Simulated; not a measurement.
# 1T-CaI2 monolayer: gap against applied field, fitted and tested on a withheld row

System: 1T-CaI2 monolayer, 2 I and 1 Ca in the cell. Cell as run: a = 4.493, b = 4.493, c = 21.537 Å, angles 90.0, 90.0, 120.0°, 3 atoms. From the study “1T-CaI2 monolayer in a perpendicular field”.

Method: plane-wave DFT, r2SCAN-D4, built-in PAW; response to a field along the normal, atoms held. The program's warnings: xc potential rough in thin density. Semilocal functionals give gaps that are too small, and excitons are not included. Spin-orbit coupling is left out, which matters for the bands of elements this heavy.

The smaller of the gaps on the path and on the k-mesh, counted as 0 under 0.03 eV; in a wide-gap layer a fall can come from a state in the tilted vacuum.

The table, with one value held back:

| applied field (V/Å) | gap (eV) |
| --- | --- |
| -0.2 | 4.3643 |
| -0.1 | 4.3705 |
| 0 | 4.3725 |
| 0.1 | 4.3705 |
| 0.2 | ? |
| 0.35 | 4.3480 |

What gap should the row at applied field = 0.2 V/Å hold? Fit a suitable law to the other rows.

**Law.** A field shifts band edges to first order where they sit on different layers and to second order through mixing, so the gap is fitted as a parabola in the field. In symbols, E_g = c0 + c1 F + c2 F², with gap in eV.

**Fit.** Least squares on 5 rows gives c0 = 4.3725, c1 = 5.1755e-4 and c2 = -0.201569.

```
applied field (V/Å)  computed      fit  computed − fit
               -0.2    4.3643  4.36433        -0.00003
               -0.1    4.3705  4.37043         0.00007
                  0    4.3725  4.37250         0.00000
                0.1    4.3705  4.37054        -0.00004
               0.35    4.3480  4.34799         0.00001
```

The linear term is 5.2e-4 eV per V/Å and the quadratic one -0.202 eV per (V/Å)².

**Prediction.** At applied field = 0.2 V/Å the law predicts 4.36454 eV. The computed value is 4.3643 eV, 0.00024 below the prediction (under 0.1 % of it). The row lies between fitted rows, so this is an interpolation. The miss is 6.4 times the rms residual of the fit, 0.00004.

Wall times in the study that this comes from, which may hold more runs than are used here (r2SCAN-D4, CaI2, 3 atoms, k-mesh 12×12×1, cutoff 500 eV), all on 4 threads of Intel Xeon Platinum 8488C (Sapphire Rapids), shared host:

| run | runs | wall time |
| --- | --- | --- |
| SCF, bands and DOS | 2 | 18 to 19 s each |
| SCF and bands | 4 | 14 to 15 s each |

[Logs are printed without paths, hosts, clocks, repeated set-up lines and the standing remarks that a program may print on its own settings, such as how far it seeks lower states.]

[Hosts, paths, dates, database ids (printed as entryN), source tags and the programs' standing remarks are cut or masked in the printed files.]

[Maps of the electrostatic potential energy from the program leave out the sawtooth potential of an applied field or a dipole correction, so their vacuum need not be flat; planar profiles and work functions include it.]
